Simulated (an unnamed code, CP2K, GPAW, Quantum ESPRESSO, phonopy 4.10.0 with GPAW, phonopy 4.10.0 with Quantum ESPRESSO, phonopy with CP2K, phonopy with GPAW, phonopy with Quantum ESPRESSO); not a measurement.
# BaGeTe3 (Pm-3m): frozen phonons in the unit cell

Is this structure of BaGeTe3 (Pm-3m) stable at the zone centre, and do the programs agree?

Program: Quantum ESPRESSO 7.5. Level of theory: DFT LDA, scalar-relativistic, plane waves, PseudoDojo norm-conserving pseudopotentials (first level). Results are calculated unless marked as measured.

Report form: the programs' logs are mostly left out.

The structure was built from a prototype and need not be the compound's stable phase.

**1. The starting structure**

It takes space group Pm-3m (No. 221, cubic). Conventional cell: a = 5.316 Å, b = 5.316 Å, c = 5.316 Å, α = 90.00°, β = 90.00°, γ = 90.00°. Nearest to Ba lie 12 Te at 3.76 Å. Ge has 6 Te at 2.66 Å nearest. Nearest to Te lie 2 Ge at 2.66 Å and 4 Ba at 3.76 Å. Farther neighbours and most contacts between anions are not listed.

Structure file:

```cif
data_structure
_symmetry_space_group_name_H-M 'P 1'
_symmetry_Int_Tables_number 1
_cell_length_a 5.3156
_cell_length_b 5.3156
_cell_length_c 5.3156
_cell_angle_alpha 90.000
_cell_angle_beta 90.000
_cell_angle_gamma 90.000
_cell_volume 150.20
loop_
_atom_site_label
_atom_site_type_symbol
_atom_site_fract_x
_atom_site_fract_y
_atom_site_fract_z
_atom_site_occupancy
Ba1 Ba 0.00000 0.00000 0.00000 1
Ge2 Ge 0.50000 0.50000 0.50000 1
Te3 Te 0.50000 0.50000 0.00000 1
Te4 Te 0.50000 0.00000 0.50000 1
Te5 Te 0.00000 0.50000 0.50000 1
```

**2. A first look**

A cheap run with smearing and empty bands tells whether the crystal has a gap, which sets the smearing width and the k meshes later on.

This step: DFT LDA, scalar-relativistic, plane waves, PAW; PAW set soft_1 (unnamed code).

The input, input.yaml:

```yaml
crystal:
  lattice:
    - [5.3156, 0.0, 0.0]
    - [0.0, 5.3156, 0.0]
    - [0.0, 0.0, 5.3156]
  atoms:
    - { symbol: Ba, position: [0.0, 0.0, 0.0] }
    - { symbol: Ge, position: [0.5, 0.5, 0.5] }
    - { symbol: Te, position: [0.5, 0.5, 0.0] }
    - { symbol: Te, position: [0.5, 0.0, 0.5] }
    - { symbol: Te, position: [0.0, 0.5, 0.5] }
kpoints:
  mp_grid: { grid: [4, 4, 4] }
hamiltonian:
  xc: lda
  pseudopotentials: { kind: paw, paw: { folder: soft_1 }, xc_functional: pbe }
scf:
  occupations: { method: gaussian, width: 0.1 }
output:
  forces: true
  stress: true
  eigenvalues: true
```

Command:

```
> dft run input.yaml --threads 4 --pin off --max-ram 9216MiB --backend cpu --events-out ev --progress --plain --runs-dir out
```

Wall time 2.7 s (4 threads of Arm Neoverse V1, shared host); peak memory 0.52 GiB.

Worked out from the results:

| Item | Value |
| --- | --- |
| pressure | 2.763 GPa |
| volume per atom | 30.04 Å³ |
| gap on the k-mesh | 0 eV |

No gap opens on this mesh, so smearing is kept; the start stands at 2.8 GPa.

**3. The level's own cell, Quantum ESPRESSO LDA**

A level has its own equilibrium cell, which is sought here; levels that aren't relaxed below take the first one's cell. Plane waves with PseudoDojo NC potentials: the basis doesn't move with the atoms and converges with the cutoff.

This step: DFT LDA, scalar-relativistic, plane waves, PseudoDojo norm-conserving pseudopotentials (Quantum ESPRESSO 7.5).

The input, relax.py:

```python
import os
import numpy as np
from ase.io import read, write
from ase.calculators.espresso import Espresso, EspressoProfile
from ase.constraints import FixSymmetry
from ase.optimize import BFGS
from ase.filters import FrechetCellFilter

def calculator(label):
    return Espresso(profile=EspressoProfile(command='mpirun -n 4 pw.x -nk 4', pseudo_dir=os.path.abspath('pseudo')), directory=label,
                    pseudopotentials={'Ba': 'Ba.upf', 'Ge': 'Ge.upf', 'Te': 'Te.upf'}, kpts=(8, 8, 8),
                    input_data=dict(ecutwfc=86.0, ecutrho=344.0, occupations='smearing', smearing='fd', degauss=0.00735, conv_thr=1e-10,
                                    mixing_beta=0.7, electron_maxstep=200, tprnfor=True, tstress=True, disk_io='none'))

atoms = read('POSCAR')
atoms.set_constraint(FixSymmetry(atoms, symprec=1e-3))
atoms.calc = calculator('relax')
opt = BFGS(FrechetCellFilter(atoms), trajectory='relax.traj')
if not opt.run(fmax=0.002, steps=80):
    raise RuntimeError('relaxation not converged')
print('cell', atoms.cell.cellpar().round(4), 'volume per atom', round(atoms.get_volume() / len(atoms), 4))
```

The input, POSCAR:

```
Ba Ge Te
 1.0000000000000000
     5.3155999999999999    0.0000000000000000    0.0000000000000000
     0.0000000000000000    5.3155999999999999    0.0000000000000000
     0.0000000000000000    0.0000000000000000    5.3155999999999999
 Ba  Ge  Te 
   1   1   3
Direct
  0.0000000000000000  0.0000000000000000  0.0000000000000000
  0.5000000000000000  0.5000000000000000  0.5000000000000000
  0.5000000000000000  0.5000000000000000  0.0000000000000000
  0.5000000000000000  0.0000000000000000  0.5000000000000000
  0.0000000000000000  0.5000000000000000  0.5000000000000000
```

Command:

```
> python relax.py
```

Step by step:

```csv
step,energy less that of the first step (eV),volume (Å³)
1,0.0000,150.20
2,-0.0143,150.96
3,-0.0862,158.83
4,-0.0866,159.43
5,-0.0866,159.48
```

```csv
"conventional cell, symmetrised",before,after,change
a (Å),5.316,5.423,+2.0 %
b (Å),5.316,5.423,+2.0 %
c (Å),5.316,5.423,+2.0 %
volume (Å³/atom),30.04,31.90,+6.2 %
```

Final coordinates:

```
CELL_PARAMETERS angstrom
5.42291 0.00000 0.00000
0.00000 5.42291 0.00000
0.00000 0.00000 5.42291
ATOMIC_POSITIONS crystal
Ba 0.00000 0.00000 0.00000
Ge 0.50000 0.50000 0.50000
Te 0.50000 0.50000 0.00000
Te 0.50000 0.00000 0.50000
Te 0.00000 0.50000 0.50000
```

Worked out from the results:

- volume per atom: 31.90 Å³

The cutoff is raised for this step, since the stress converges more slowly than the forces and a low one would shrink the cell.

**4. Forces on displaced atoms, Quantum ESPRESSO LDA (own cell)**

At the zone centre all cells move alike, so single atoms of the unit cell are moved, by 0.03 Å along the few directions that symmetry leaves unlike.

The input, forces.py:

```python
import os
import numpy as np
from ase.io import read, write
from ase.calculators.espresso import Espresso, EspressoProfile
from glob import glob

def calculator(label):
    return Espresso(profile=EspressoProfile(command='mpirun -n 4 pw.x -nk 4', pseudo_dir=os.path.abspath('pseudo')), directory=label,
                    pseudopotentials={'Ba': 'Ba.upf', 'Ge': 'Ge.upf', 'Te': 'Te.upf'}, kpts=(8, 8, 8),
                    input_data=dict(ecutwfc=70.0, ecutrho=280.0, occupations='smearing', smearing='fd', degauss=0.00735, conv_thr=1e-10,
                                    mixing_beta=0.7, electron_maxstep=200, tprnfor=True, tstress=False, disk_io='none'))

forces = []
for name in sorted(glob('POSCAR-*')):
    atoms = read(name, format='vasp')
    atoms.calc = calculator(name.replace('POSCAR', 'disp'))
    forces.append(atoms.get_forces())
    print(name, 'energy', round(atoms.get_potential_energy(), 6), 'eV  largest force', round(float(abs(forces[-1]).max()), 5), 'eV/A', flush=True)
np.save('forces.npy', np.array(forces))
```

The input, POSCAR:

```
Ba Ge Te
 1.0000000000000000
     5.4229110999999994    0.0000000000000000    0.0000000000000000
     0.0000000000000000    5.4229110999999994    0.0000000000000000
     0.0000000000000000    0.0000000000000000    5.4229110999999994
 Ba  Ge  Te 
   1   1   3
Direct
  0.0000000000000000  0.0000000000000000  0.0000000000000000
  0.5000000000000000  0.5000000000000000  0.5000000000000000
  0.5000000000000000  0.5000000000000000  0.0000000000000000
  0.5000000000000000  0.0000000000000000  0.5000000000000000
  0.0000000000000000  0.5000000000000000  0.5000000000000000
```

The input, displace.py:

```python
import phonopy
from phonopy.interface.calculator import read_crystal_structure, write_supercells_with_displacements

cell, info = read_crystal_structure('POSCAR', interface_mode='vasp')
ph = phonopy.Phonopy(cell, supercell_matrix=[1, 1, 1], primitive_matrix='P')
ph.generate_displacements(distance=0.03)
write_supercells_with_displacements('vasp', ph.supercell, ph.supercells_with_displacements)
ph.save('phonopy_disp.yaml')
print(len(ph.supercells_with_displacements), 'displaced supercells of', len(ph.supercell), 'atoms')
```

Command:

```
> python displace.py
> python forces.py
```

The largest force components lie between 0.022 and 0.13 eV/Å.

**5. From forces to phonons, Quantum ESPRESSO LDA (own cell)**

Forces over shifts give the constants, symmetry fills in the rest, and the drift of the forces is removed so that the acoustic modes vanish at Γ.

The input, phonons.py:

```python
import numpy as np
import phonopy

ph = phonopy.load('phonopy_disp.yaml', produce_fc=False, is_nac=False)
f = np.load('forces.npy')
ph.forces = f - f.mean(axis=1, keepdims=True)
ph.produce_force_constants()
ph.symmetrize_force_constants()
ph.run_qpoints([[0, 0, 0]])
print('THz', np.round(ph.qpoints.frequencies[0], 3))
ph.set_irreps([0, 0, 0], degeneracy_tolerance=0.05)
ph.show_irreps()
```

Command:

```
> python phonons.py
```

Numbers from this step:

- highest optical zone-centre mode (no LO-TO term): 151.2 cm⁻¹
- lowest optical zone-centre mode: -43.2 cm⁻¹

No LO-TO term; unit eigenvectors of the mass-weighted matrix. Modes at Γ, with each element's share of the kinetic energy (negative means imaginary):

```csv
mode,frequency (cm⁻¹),symmetry,Ba %,Ge %,Te %
1,-43.2,T1u,0,47,53
2,-43.2,T1u,0,47,53
3,-43.2,T1u,0,47,53
4,0.0,T1u,23,12,65
5,0.0,T1u,23,12,65
6,0.0,T1u,23,12,65
7,26.6,T2u,0,0,100
8,26.6,T2u,0,0,100
9,26.6,T2u,0,0,100
10,43.4,T1u,77,3,20
11,43.4,T1u,77,3,20
12,43.4,T1u,77,3,20
13,151.2,T1u,0,38,62
14,151.2,T1u,0,38,62
15,151.2,T1u,0,38,62
```

Displacements in mode 3 (-43.2 cm⁻¹), the largest set to 1:
```
Ba1  0.00 -0.01 -0.02
Ge2  0.02  0.24  1.00
Te3 -0.01 -0.11  0.42
Te4 -0.01  0.10 -0.48
Te5  0.01 -0.11 -0.48
```

Displacements in mode 7 (26.6 cm⁻¹), the largest set to 1:
```
Ba1  0.00  0.00  0.00
Ge2  0.00  0.00  0.00
Te3  0.16  0.05  0.00
Te4 -0.16  0.00 -1.00
Te5  0.00 -0.05  1.00
```

The lowest optical mode at Γ is imaginary, 43i cm⁻¹.

**6. Forces on displaced atoms, GPAW LDA**

Plane waves don't move with the atoms and converge with the cutoff; the PAW setups add fixed atomic parts.

This step: DFT LDA, scalar-relativistic, plane waves, GPAW PAW setups (GPAW 26.7.0).

The input, forces.py:

```python
import os
import numpy as np
from ase.io import read, write
from gpaw import GPAW, PW, FermiDirac
from glob import glob
from ase.parallel import parprint, world

def calculator(label):
    return GPAW(mode=PW(600), xc='LDA', kpts={'size': (8, 8, 8), 'gamma': True}, occupations=FermiDirac(0.1),
                convergence={'forces': 1e-4, 'density': 1e-7}, maxiter=200, txt=label + '.txt')

forces = []
for name in sorted(glob('POSCAR-*')):
    atoms = read(name, format='vasp')
    atoms.calc = calculator(name.replace('POSCAR', 'disp'))
    forces.append(atoms.get_forces())
    parprint(name, 'energy', round(atoms.get_potential_energy(), 6), 'eV  largest force', round(float(abs(forces[-1]).max()), 5), 'eV/A', flush=True)
if world.rank == 0:
    np.save('forces.npy', np.array(forces))
```

POSCAR is that of step 4.

displace.py is that of step 4.

Command:

```
> python displace.py
> mpirun -n 4 gpaw python forces.py
```

Hardware: 4 MPI ranks.

Worked out from the results:

| Quantity | Value |
| --- | --- |
| net force left over, by displaced cell | 0, 0, 0 eV/Å |

The largest force components lie between 0.022 and 0.13 eV/Å.

**7. From forces to phonons, GPAW LDA**

phonons.py is that of step 5.

Command:

```
> python phonons.py
```

Numbers from this step:

```
highest optical zone-centre mode (no LO-TO term) : 148.4 cm⁻¹
lowest optical zone-centre mode                  : -43.18 cm⁻¹
```

No LO-TO term; unit eigenvectors of the mass-weighted matrix. The modes at Γ (shares of kinetic energy by element, %) (negative means imaginary):

```
mode  frequency (cm⁻¹)  symmetry  Ba %  Ge %  Te %
   1             -43.2       T1u     0    48    52
   2             -43.2       T1u     0    48    52
   3             -43.2       T1u     0    48    52
   4               0.0       T1u    23    12    65
   5               0.0       T1u    23    12    65
   6               0.0       T1u    23    12    65
   7              27.1       T2u     0     0   100
   8              27.1       T2u     0     0   100
   9              27.1       T2u     0     0   100
  10              43.6       T1u    77     3    21
  11              43.6       T1u    77     3    21
  12              43.6       T1u    77     3    21
  13             148.4       T1u     0    37    63
  14             148.4       T1u     0    37    63
  15             148.4       T1u     0    37    63
```

The highest optical mode goes from 151.2 cm⁻¹ in the first level to 148.4 cm⁻¹ in the same cell.

**8. The two compared: Quantum ESPRESSO LDA PseudoDojo 70 (own cell) and GPAW LDA 600**

Modes are matched by rank at each shared wavevector, so modes of unlike symmetry can be paired where their order differs.

Worked out from the results:

- root-mean-square difference: 1.43 cm⁻¹
- largest difference: 2.82 cm⁻¹

Mode numbers are those of the first run; the acoustic modes at Γ are left out. Frequencies side by side, by row:

| q (reciprocal lattice) | mode | Quantum ESPRESSO LDA PseudoDojo 70 (own cell) (cm⁻¹) | GPAW LDA 600 (cm⁻¹) |
| --- | --- | --- | --- |
| 0 0 0 | 1 | -43.2 | -43.18 |
| 0 0 0 | 2 | -43.2 | -43.18 |
| 0 0 0 | 3 | -43.2 | -43.18 |
| 0 0 0 | 7 | 26.65 | 27.08 |
| 0 0 0 | 8 | 26.65 | 27.08 |
| 0 0 0 | 9 | 26.65 | 27.08 |
| 0 0 0 | 10 | 43.4 | 43.64 |
| 0 0 0 | 11 | 43.4 | 43.64 |
| 0 0 0 | 12 | 43.4 | 43.64 |
| 0 0 0 | 13 | 151.2 | 148.4 |
| 0 0 0 | 14 | 151.2 | 148.4 |
| 0 0 0 | 15 | 151.2 | 148.4 |

The largest difference on the solved modes is 2.8 cm⁻¹, 1.9 % of the first level's highest frequency.

**9. Displaced cells, GPAW LDA dzp**

Atomic orbitals (dzp) on a grid make a smaller and less complete basis than plane waves.

This step: DFT LDA, scalar-relativistic, numerical atomic orbitals (dzp), GPAW PAW setups (GPAW 26.7.0).

forces.py: that of step 6 with these lines changed.

```diff
@@ -3,3 +3,3 @@
 from ase.io import read, write
-from gpaw import GPAW, PW, FermiDirac
+from gpaw import GPAW, FermiDirac
 from glob import glob
@@ -8,4 +8,4 @@
 def calculator(label):
-    return GPAW(mode=PW(600), xc='LDA', kpts={'size': (8, 8, 8), 'gamma': True}, occupations=FermiDirac(0.1),
-                convergence={'forces': 1e-4, 'density': 1e-7}, maxiter=200, txt=label + '.txt')
+    return GPAW(mode='lcao', basis='dzp', h=0.14, xc='LDA', kpts={'size': (8, 8, 8), 'gamma': True},
+                occupations=FermiDirac(0.1), convergence={'density': 1e-7}, maxiter=200, txt=label + '.txt')
```

POSCAR is that of step 6.

displace.py is that of step 6.

Command:

```
> python displace.py
> mpirun -n 4 gpaw python forces.py
```

The run was cut off at its time limit.

The time allotted to this level ran out, so this level gives no phonons.

(Part 1 of 2 ends here.)

[Host names and launcher messages were left out of these logs when they were recorded.]

[Logs are printed without paths, hosts, clocks, repeated set-up lines and the standing remarks that a program may print on its own settings, such as how far it seeks lower states.]

[Hosts, paths, dates, database ids (printed as entryN), source tags and the programs' standing remarks are cut or masked in the printed files.]
